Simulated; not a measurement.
# Magnetoresistance across the layers: Ag(100) / 4 Fe(100) / 7 Ag(100) / 4 Fe(100) / Ag(100)

How do magnetoresistance and coupling change with the spacer in Ag(100) / 4 Fe(100) / 7 Ag(100) / 4 Fe(100) / Ag(100)?

Main program and level: unnamed code; plane-wave DFT, PBE, PAW files, collinear spin; ballistic transport by layer matching (Landauer), zero bias; PAW set soft_1.

This is a report of a sequence of runs, with most program output left out.

In doubt: warnings of the run leave room for a lower electronic state (step 3), so energies may not be the lowest and differences between runs may mislead.

## (1) The structure

The cell holds 24 atoms: 16 Ag and 8 Fe. Cell: a = 2.889 Å, b = 2.889 Å, c = 43.975 Å, α = 90.0°, β = 90.0°, γ = 90.0°. It derives from Ag and Fe. Regions: lead, 9 atoms (9 Ag); films, 15 atoms (8 Fe and 7 Ag). The structure is stacked along c, and the current runs across the ab planes.

## (2) Parallel, 7-layer spacer

Two magnetic films with parallel starting moments sit in the lead. A narrow smearing and a dense mesh are used since the coupling energy is a small difference of large numbers. Energies from -0.27 to 0.27 eV in steps of 0.036 eV cover the slope of the Fermi function at 300 K, so the program can form a conductance.

The input, input.yaml:

```yaml
crystal:
  lattice:
    - [2.8893797293, 0.0, 0.0]
    - [0.0, 2.8893797293, 0.0]
    - [0.0, 0.0, 43.9747305215]
  atoms:
    - { symbol: Ag, position: [0.0, 0.0, 0.0232303868] }
    - { symbol: Ag, position: [0.5, 0.5, 0.0696911604] }
    - { symbol: Ag, position: [0.0, 0.0, 0.1161519341] }
    - { symbol: Ag, position: [0.5, 0.5, 0.1626127077] }
    - { symbol: Fe, position: [0.0, 0.0, 0.2018823209], spin: 3.0 }
    - { symbol: Fe, position: [0.5, 0.5, 0.2339607736], spin: 3.0 }
    - { symbol: Fe, position: [0.0, 0.0, 0.2660392264], spin: 3.0 }
    - { symbol: Fe, position: [0.5, 0.5, 0.2981176791], spin: 3.0 }
    - { symbol: Ag, position: [0.0, 0.0, 0.3373872923] }
    - { symbol: Ag, position: [0.5, 0.5, 0.3838480659] }
    - { symbol: Ag, position: [0.0, 0.0, 0.4303088396] }
    - { symbol: Ag, position: [0.5, 0.5, 0.4767696132] }
    - { symbol: Ag, position: [0.0, 0.0, 0.5232303868] }
    - { symbol: Ag, position: [0.5, 0.5, 0.5696911604] }
    - { symbol: Ag, position: [0.0, 0.0, 0.6161519341] }
    - { symbol: Fe, position: [0.5, 0.5, 0.6554215473], spin: 3.0 }
    - { symbol: Fe, position: [0.0, 0.0, 0.6875], spin: 3.0 }
    - { symbol: Fe, position: [0.5, 0.5, 0.7195784527], spin: 3.0 }
    - { symbol: Fe, position: [0.0, 0.0, 0.7516569055], spin: 3.0 }
    - { symbol: Ag, position: [0.5, 0.5, 0.7909265187] }
    - { symbol: Ag, position: [0.0, 0.0, 0.8373872923] }
    - { symbol: Ag, position: [0.5, 0.5, 0.8838480659] }
    - { symbol: Ag, position: [0.0, 0.0, 0.9303088396] }
    - { symbol: Ag, position: [0.5, 0.5, 0.9767696132] }
magnetization:
  spin_polarized: true
kpoints:
  mp_grid: { grid: [14, 14, 1] }
hamiltonian:
  xc: pbe
  pseudopotentials: { kind: paw, paw: { folder: soft_1 } }
scf:
  occupations: { method: fermi_dirac, width: 0.05 }
output:
  transmission:
    leads: [[0, 1]]
    kmesh: [22, 22]
    e_range: [-0.27, 0.27]
    de: 0.036
  write_potential: true
  write_density: true
  volumetric_format: npy
```

The run is started by

```console
$ dft run input.yaml --threads 8 --pin off --max-ram 15360MiB --backend cpu --events-out ev --progress --plain --runs-dir out
```

Wall time 4.7 min (8 threads of Intel Xeon at 2.70GHz, shared host); peak memory 6.7 GiB; 33 min of CPU time.

This step gave:

* free energy: -157291.3194 eV
* energy at zero smearing: -157291.2598 eV
* Fermi energy: 17.48 eV
* magnetization: 20.93 μB
* absolute magnetization: 22.18 μB
* cell area: 8.349 Å²
* step of the lead's potential: 3.8 meV
* ballistic conductance of the lead: 8.54e14 S/m²
* estimated errors of the lead's conductance: 0, 6.3, 0.2 % (band edges, k-mesh, distance from neutral)
* lead conductance per cell: 0.9200 G₀
* conductance of the junction: 4.93e14 S/m²
* junction conductance per cell: 0.5309 G₀
* estimated errors of the junction's conductance: 0.4, 0, 5.8, 1.6, 3.1 % (energy step, band edges, k-mesh, leads' steps, distance from neutral)
* area resistance that the stack adds (contact term taken off, spin by spin): 0.3289 fΩ m²

Per spin. Transmission, zone mean against energy, zero at the Fermi level:

```
energy (eV)   T up  T down
     -0.270  0.707   0.134
     -0.234  0.742   0.115
     -0.198  0.769  0.0811
     -0.162  0.782  0.0953
     -0.126  0.796   0.135
     -0.090  0.799   0.155
     -0.054  0.803   0.166
     -0.018  0.798   0.253
      0.018  0.801   0.315
      0.054  0.805   0.317
      0.090  0.809   0.360
      0.126  0.814   0.320
      0.162  0.815   0.227
      0.198  0.823   0.223
      0.234  0.811   0.238
      0.270  0.824   0.226
```

Per spin. The open channels, zone mean, lead up = lead down by energy, zero at the Fermi level:

| energy (eV) | open channels, zone mean, lead up = lead down |
| --- | --- |
| -0.270 | 0.895 |
| -0.234 | 0.895 |
| -0.198 | 0.895 |
| -0.162 | 0.895 |
| -0.126 | 0.919 |
| -0.090 | 0.919 |
| -0.054 | 0.919 |
| -0.018 | 0.919 |
| 0.018 | 0.919 |
| 0.054 | 0.919 |
| 0.090 | 0.952 |
| 0.126 | 0.936 |
| 0.162 | 0.936 |
| 0.198 | 0.936 |
| 0.234 | 0.936 |
| 0.270 | 0.936 |

Transmission over k1 and k2. At -0.0180 eV from the Fermi level (the log's summary may quote the solved energy on the other side of it), spin up.

Ten even steps from '_' (0.00) to '@' (1.86):
```
__________::====++++++++++++++====::________
______::..--====++++++++++++++====--..::____
____::::::++==++++++++++++++++++==++::::::__
____..::++==++++++++++++++++++++++==++::..__
__::--++==++++++++++++++++++++++++++==++--::
__======++++++++++++++++++++++++++++++======
++====++++++++++++++++++++++++++++++++++====
@@++++++++++++++++++++++++++++++++++++++++++
__++++++++++++++++++++++++++++++++++++++++++
__++++++++++++++++++======++++++++++++++++++
__++++++++++++++++++======++++++++++++++++++
__++++++++++++++++++======++++++++++++++++++
__++++++++++++++++++++++++++++++++++++++++++
@@++++++++++++++++++++++++++++++++++++++++++
++====++++++++++++++++++++++++++++++++++====
__======++++++++++++++++++++++++++++++======
__::--++==++++++++++++++++++++++++++==++--::
____..::++==++++++++++++++++++++++==++::..__
____::::::++==++++++++++++++++++==++::::::__
______::..--====++++++++++++++====--..::____
__________::====++++++++++++++====::________
______________++@@__________@@++____________
```
Columns: k1 (b1) from -0.5 to 0.455; rows upwards: k2 (b2) from -0.5 to 0.455.

Open channels over k1 and k2. At -0.0180 eV from the Fermi level (the log's summary may quote the solved energy on the other side of it), spin up.

Ten even steps from '0' (0.00) to '9' (2.00):
```
0000555555555555555000
0055555555555555555550
0055555555555555555550
0555555555555555555555
0555555555555555555555
0555555555555555555555
9555555555555555555555
9555555555555555555555
9555555555555555555555
0555555555555555555555
0555555555555555555555
0555555555555555555555
9555555555555555555555
9555555555555555555555
9555555555555555555555
0555555555555555555555
0555555555555555555555
0555555555555555555555
0055555555555555555550
0055555555555555555550
0000555555555555555000
0000000999000999000000
```
Columns: k1 (b1) from -0.5 to 0.455; rows upwards: k2 (b2) from -0.5 to 0.455.

The lead's potential steps by 3.8 meV from period to period, small in itself. The program estimates the junction's conductance to 5.8 % from the k-mesh, 3.1 % from the leads' distance from neutral and 1.6 % from their steps.

By hand: 1/G − 1/G_lead = 1/0.4927 − 1/0.8538 = 0.859 fΩ m² with G in 10¹⁵ S/m²; the program, which takes the two spins apart, gives 0.329.

## (3) Antiparallel, 7-layer spacer, alignment antiparallel

The second film's moments are reversed.

Changes to input.yaml since step 2:

```diff
@@ -21,6 +21,6 @@
     - { symbol: Ag, position: [0.0, 0.0, 0.6161519341] }
-    - { symbol: Fe, position: [0.5, 0.5, 0.6554215473], spin: 3.0 }
-    - { symbol: Fe, position: [0.0, 0.0, 0.6875], spin: 3.0 }
-    - { symbol: Fe, position: [0.5, 0.5, 0.7195784527], spin: 3.0 }
-    - { symbol: Fe, position: [0.0, 0.0, 0.7516569055], spin: 3.0 }
+    - { symbol: Fe, position: [0.5, 0.5, 0.6554215473], spin: -3.0 }
+    - { symbol: Fe, position: [0.0, 0.0, 0.6875], spin: -3.0 }
+    - { symbol: Fe, position: [0.5, 0.5, 0.7195784527], spin: -3.0 }
+    - { symbol: Fe, position: [0.0, 0.0, 0.7516569055], spin: -3.0 }
     - { symbol: Ag, position: [0.5, 0.5, 0.7909265187] }
@@ -48 +48,2 @@
   volumetric_format: npy
+  elf: true
```

Run time: 6.8 min. Hardware: 8 threads; peak memory 7 GiB.

This step gave:

| Item | Value |
| --- | --- |
| free energy | -157291.3077 eV |
| energy at zero smearing | -157291.2428 eV |
| absolute magnetization | 22.24 μB |
| step of the lead's potential | 2.3 meV |
| lead conductance per cell | 0.9199 G₀ |
| conductance of the junction | 2.99e14 S/m² |
| junction conductance per cell | 0.3223 G₀ |
| estimated errors of the junction's conductance | 0.9, 0, 10, 4.4, 12 % (energy step, band edges, k-mesh, leads' steps, distance from neutral) |
| area resistance that the stack adds (contact term taken off, spin by spin) | 2.172 fΩ m² |

Per spin. The transmission, zone mean, T up = T down by energy, zero at the Fermi level:

```
energy (eV)  transmission, zone mean, T up = T down
     -0.270                                   0.190
     -0.234                                   0.174
     -0.198                                   0.158
     -0.162                                   0.153
     -0.126                                   0.155
     -0.090                                   0.181
     -0.054                                   0.235
     -0.018                                   0.303
      0.018                                   0.368
      0.054                                   0.381
      0.090                                   0.423
      0.126                                   0.362
      0.162                                   0.344
      0.198                                   0.311
      0.234                                   0.307
      0.270                                   0.327
```

Transmission over k1 and k2. At -0.0180 eV from the Fermi level (the log's summary may quote the solved energy on the other side of it), spin up.

Ten even steps from '0' (0.000) to '9' (0.985):
```
0000000028222820000000
0000000126838621000000
0000102223020322201000
0001023349818943320100
0000234469707964432000
0002345569303965543200
0012345578202875543210
0222466700151007664222
0863999801090108999368
0280873210050012378082
0232100059505950001232
0280873210050012378082
0863999801090108999368
0222466700151007664222
0012345578202875543210
0002345569303965543200
0000234469707964432000
0001023349818943320100
0000102223020322201000
0000000126838621000000
0000000028222820000000
0000000000000000000000
```
Columns: k1 (b1) from -0.5 to 0.455; rows upwards: k2 (b2) from -0.5 to 0.455.

Transmission over k1 and k2. At -0.0180 eV from the Fermi level (the log's summary may quote the solved energy on the other side of it), spin down.

Ten even steps from '_' (0.000) to '@' (0.985):
```
________________::%%::::::%%::______________
______________..::**%%--%%**::..____________
________..__::::::--__::__--::::::__..______
______..__::----==@@%%..%%@@==----::__..____
________::--====**@@##__##@@**====--::______
______::--==++++**@@--__--@@**++++==--::____
____..::--==++++##%%::__::%%##++++==--::..__
__::::::==****##____..++..____##****==::::::
__%%**--@@@@@@%%__..__@@__..__%%@@@@@@--**%%
__::%%__%%##--::..____++____..::--##%%__%%::
__::--::..______++@@++__++@@++______..::--::
__::%%__%%##--::..____++____..::--##%%__%%::
__%%**--@@@@@@%%__..__@@__..__%%@@@@@@--**%%
__::::::==****##____..++..____##****==::::::
____..::--==++++##%%::__::%%##++++==--::..__
______::--==++++**@@--__--@@**++++==--::____
________::--====**@@##__##@@**====--::______
______..__::----==@@%%..%%@@==----::__..____
________..__::::::--__::__--::::::__..______
______________..::**%%--%%**::..____________
________________::%%::::::%%::______________
____________________________________________
```
Columns: k1 (b1) from -0.5 to 0.455; rows upwards: k2 (b2) from -0.5 to 0.455.

Spin density in the ca plane at fractional y = 0.000, with atoms of Ag and Fe within 0.2 Å of it.

Ten even steps from '0' (0.0 e/Å³) to '9' (4.9 e/Å³), each cell a mean:
```
00000000000000000000000375100003630000000000
00000000000000000000000011000000100000000000
00000000000000000000000000000000000000000000
00000000000000000000000000000000000000000000
00000000000000000000000000000000000000000000
00000000000000000000000000000000000000000000
00000000000000000000000142000002410000000000
00000000000000000000000497100015941000000000
```
Columns run along c (16.0 Å, from fractional 0.00 to 0.36 of the cell), rows up along a (2.9 Å). Atoms in or near the plane, at fractional coordinates: Ag at (0.02, 0.00), Ag at (0.12, 0.00), Fe at (0.20, 0.00), Fe at (0.27, 0.00), Ag at (0.34, 0.00).

ELF in the ca plane at fractional y = 0.000, with atoms of Ag and Fe within 0.2 Å of it. It is the smooth field of the valence electrons, not physical close to the nuclei.

Values, 5 rows by 16 columns, each cell a mean:
```
0.20 0.17 0.32 0.55 0.22 0.17 0.29 0.56 0.27 0.23 0.54 0.26 0.27 0.53 0.19 0.18
0.18 0.17 0.20 0.27 0.18 0.17 0.20 0.27 0.25 0.32 0.19 0.30 0.31 0.18 0.21 0.19
0.19 0.17 0.19 0.17 0.19 0.17 0.19 0.19 0.26 0.37 0.29 0.34 0.38 0.25 0.23 0.19
0.18 0.17 0.23 0.36 0.19 0.17 0.22 0.36 0.26 0.29 0.23 0.28 0.27 0.23 0.20 0.19
0.21 0.16 0.35 0.64 0.23 0.17 0.32 0.65 0.28 0.22 0.69 0.26 0.28 0.68 0.19 0.18
```
Columns run along c (16.0 Å, from fractional 0.45 to 0.82 of the cell), rows up along a (2.9 Å). Atoms in or near the plane, at fractional coordinates: Ag at (0.52, 0.00), Ag at (0.62, 0.00), Fe at (0.69, 0.00), Fe at (0.75, 0.00).

Valence density in the ca plane at fractional y = 0.000, with atoms of Ag and Fe within 0.2 Å of it. It is the smooth field of the valence electrons, not physical close to the nuclei.

Ten steps, logarithmic in the rise over the least value, from '0' (0 e/Å³) to '9' (28 e/Å³), each cell a mean:
```
41000027985101379741002688630000015787410000
20000013542101245420001356420000013565200000
10000001111000111110000122100000001222100000
00000000000000000000000000000000000000000000
00000000111000011100000111100000000111000000
10000012331100123210001244310000002343100000
31000025773101367631002577620000014776310000
41000037995101489841002689731000025898410000
```
Columns run along c (16.0 Å, from fractional 0.14 to 0.50 of the cell), rows up along a (2.9 Å). Atoms in or near the plane, at fractional coordinates: Fe at (0.20, 0.00), Fe at (0.27, 0.00), Ag at (0.34, 0.00), Ag at (0.43, 0.00).

The conductance of the junction is 3.0e14 S/m², 39 % under the 4.9e14 S/m² of the last finished run.

## (4) Magnetoresistance, 7-layer spacer

This step: plane-wave DFT, PBE, PAW files, collinear spin; ballistic transport by layer matching (Landauer), zero bias; (parallel - antiparallel) / antiparallel conductance; PAW set soft_1.

Numbers from this step:

* parallel: 4.93e14
* antiparallel: 2.99e14
* magnetoresistance: 64.72 %

Parallel films pass 0.493 and antiparallel ones 0.299×10¹⁵ S/m², a magnetoresistance of 65 %: one spin passes both films easily only when they are parallel.

## (5) Coupling energy, 7-layer spacer

This step: plane-wave DFT, PBE, PAW files, collinear spin; ballistic transport by layer matching (Landauer), zero bias; (E parallel - E antiparallel) / 2A, printed in mJ/m^2; PAW set soft_1.

This step gave:

- E parallel less E antiparallel: -0.01696 eV
- coupling of the two films: -16.28 mJ/m²

The parallel state lies lower, by 17 meV per cell.

## (6) Parallel, 8-layer spacer, spacer layers 8

The spacer grows to 8 layers, parallel moments first.

This step: plane-wave DFT, PBE, PAW files, collinear spin; ballistic transport by layer matching (Landauer), zero bias; PAW set soft_1.

System of this step: Ag(100) / 4 Fe(100) / 8 Ag(100) / 4 Fe(100) / Ag(100). The cell holds 24 atoms: 16 Ag and 8 Fe. Cell: a = 2.889 Å, b = 2.889 Å, c = 43.975 Å, α = 90.0°, β = 90.0°, γ = 90.0°. It derives from Ag and Fe. Regions: lead, 8 atoms (8 Ag); films, 16 atoms (8 Fe and 8 Ag). The structure is stacked along c, and the current runs across the ab planes.

Changes to input.yaml since step 3:

```diff
@@ -21,7 +21,7 @@
     - { symbol: Ag, position: [0.0, 0.0, 0.6161519341] }
-    - { symbol: Fe, position: [0.5, 0.5, 0.6554215473], spin: -3.0 }
-    - { symbol: Fe, position: [0.0, 0.0, 0.6875], spin: -3.0 }
-    - { symbol: Fe, position: [0.5, 0.5, 0.7195784527], spin: -3.0 }
-    - { symbol: Fe, position: [0.0, 0.0, 0.7516569055], spin: -3.0 }
-    - { symbol: Ag, position: [0.5, 0.5, 0.7909265187] }
+    - { symbol: Ag, position: [0.5, 0.5, 0.6626127077] }
+    - { symbol: Fe, position: [0.0, 0.0, 0.7018823209], spin: 3.0 }
+    - { symbol: Fe, position: [0.5, 0.5, 0.7339607736], spin: 3.0 }
+    - { symbol: Fe, position: [0.0, 0.0, 0.7660392264], spin: 3.0 }
+    - { symbol: Fe, position: [0.5, 0.5, 0.7981176791], spin: 3.0 }
     - { symbol: Ag, position: [0.0, 0.0, 0.8373872923] }
@@ -48,2 +48 @@
   volumetric_format: npy
-  elf: true
```

The job ended after 4.2 min (8 threads; peak memory 6.7 GiB; 28 min of CPU time).

Numbers from this step:

| Property | Result |
| --- | --- |
| free energy | -157291.3133 eV |
| energy at zero smearing | -157291.2514 eV |
| magnetization | 20.92 μB |
| absolute magnetization | 22.20 μB |
| step of the lead's potential | 2.9 meV |
| lead conductance per cell | 0.9198 G₀ |
| conductance of the junction | 4.98e14 S/m² |
| junction conductance per cell | 0.5362 G₀ |
| estimated errors of the junction's conductance | 0.4, 0.1, 5.6, 1.3, 4.1 % (energy step, band edges, k-mesh, leads' steps, distance from neutral) |
| area resistance that the stack adds (contact term taken off, spin by spin) | 0.3027 fΩ m² |

Per spin. Table of transmission, zone mean by energy, zero at the Fermi level:

```csv
energy (eV),T up,T down
-0.270,0.709,0.155
-0.234,0.766,0.0981
-0.198,0.775,0.0825
-0.162,0.774,0.121
-0.126,0.777,0.122
-0.090,0.785,0.165
-0.054,0.801,0.201
-0.018,0.805,0.261
0.018,0.815,0.294
0.054,0.820,0.318
0.090,0.818,0.372
0.126,0.811,0.309
0.162,0.808,0.320
0.198,0.793,0.279
0.234,0.805,0.280
0.270,0.821,0.259
```

The conductance of the junction is 5.0e14 S/m², 1.7 times the 3.0e14 S/m² of the last finished run.

## (7) Antiparallel, 8-layer spacer, spacer layers 8, alignment antiparallel

Changes to input.yaml since step 6:

```diff
@@ -22,6 +22,6 @@
     - { symbol: Ag, position: [0.5, 0.5, 0.6626127077] }
-    - { symbol: Fe, position: [0.0, 0.0, 0.7018823209], spin: 3.0 }
-    - { symbol: Fe, position: [0.5, 0.5, 0.7339607736], spin: 3.0 }
-    - { symbol: Fe, position: [0.0, 0.0, 0.7660392264], spin: 3.0 }
-    - { symbol: Fe, position: [0.5, 0.5, 0.7981176791], spin: 3.0 }
+    - { symbol: Fe, position: [0.0, 0.0, 0.7018823209], spin: -3.0 }
+    - { symbol: Fe, position: [0.5, 0.5, 0.7339607736], spin: -3.0 }
+    - { symbol: Fe, position: [0.0, 0.0, 0.7660392264], spin: -3.0 }
+    - { symbol: Fe, position: [0.5, 0.5, 0.7981176791], spin: -3.0 }
     - { symbol: Ag, position: [0.0, 0.0, 0.8373872923] }
```

The job ended after 3.3 min (8 threads; peak memory 6.4 GiB; 22 min of CPU time).

This step gave:

* free energy: -157291.3122 eV
* energy at zero smearing: -157291.2489 eV
* absolute magnetization: 22.23 μB
* step of the lead's potential: 7.1 meV
* lead conductance per cell: 0.9201 G₀
* conductance of the junction: 3.03e14 S/m²
* junction conductance per cell: 0.3261 G₀
* estimated errors of the junction's conductance: 0.9, 0, 10.5, 8.3, 8.9 % (energy step, band edges, k-mesh, leads' steps, distance from neutral)
* area resistance that the stack adds (contact term taken off, spin by spin): 2.134 fΩ m²

Per spin. Table of transmission, zone mean, T up = T down by energy, zero at the Fermi level:

```
energy (eV)  transmission, zone mean, T up = T down
     -0.270                                   0.186
     -0.234                                   0.157
     -0.198                                   0.149
     -0.162                                   0.152
     -0.126                                   0.159
     -0.090                                   0.194
     -0.054                                   0.248
     -0.018                                   0.320
      0.018                                   0.367
      0.054                                   0.382
      0.090                                   0.416
      0.126                                   0.366
      0.162                                   0.339
      0.198                                   0.319
      0.234                                   0.317
      0.270                                   0.327
```

The conductance of the junction is 3.0e14 S/m², 39 % under the 5.0e14 S/m² of the last finished run.

## (8) Magnetoresistance, 8-layer spacer

This step: plane-wave DFT, PBE, PAW files, collinear spin; ballistic transport by layer matching (Landauer), zero bias; (parallel - antiparallel) / antiparallel conductance; PAW set soft_1.

Numbers from this step:

```
parallel          : 4.98e14
antiparallel      : 3.03e14
magnetoresistance : 64.45 %
```

Parallel films pass 0.498 and antiparallel ones 0.303×10¹⁵ S/m², a magnetoresistance of 64 %: one spin passes both films easily only when they are parallel.

[end of part 1 of 2]

[Logs are printed without paths, hosts, clocks, repeated set-up lines and the standing remarks that a program may print on its own settings, such as how far it seeks lower states.]

[Hosts, paths, dates, database ids (printed as entryN), source tags and the programs' standing remarks are cut or masked in the printed files.]
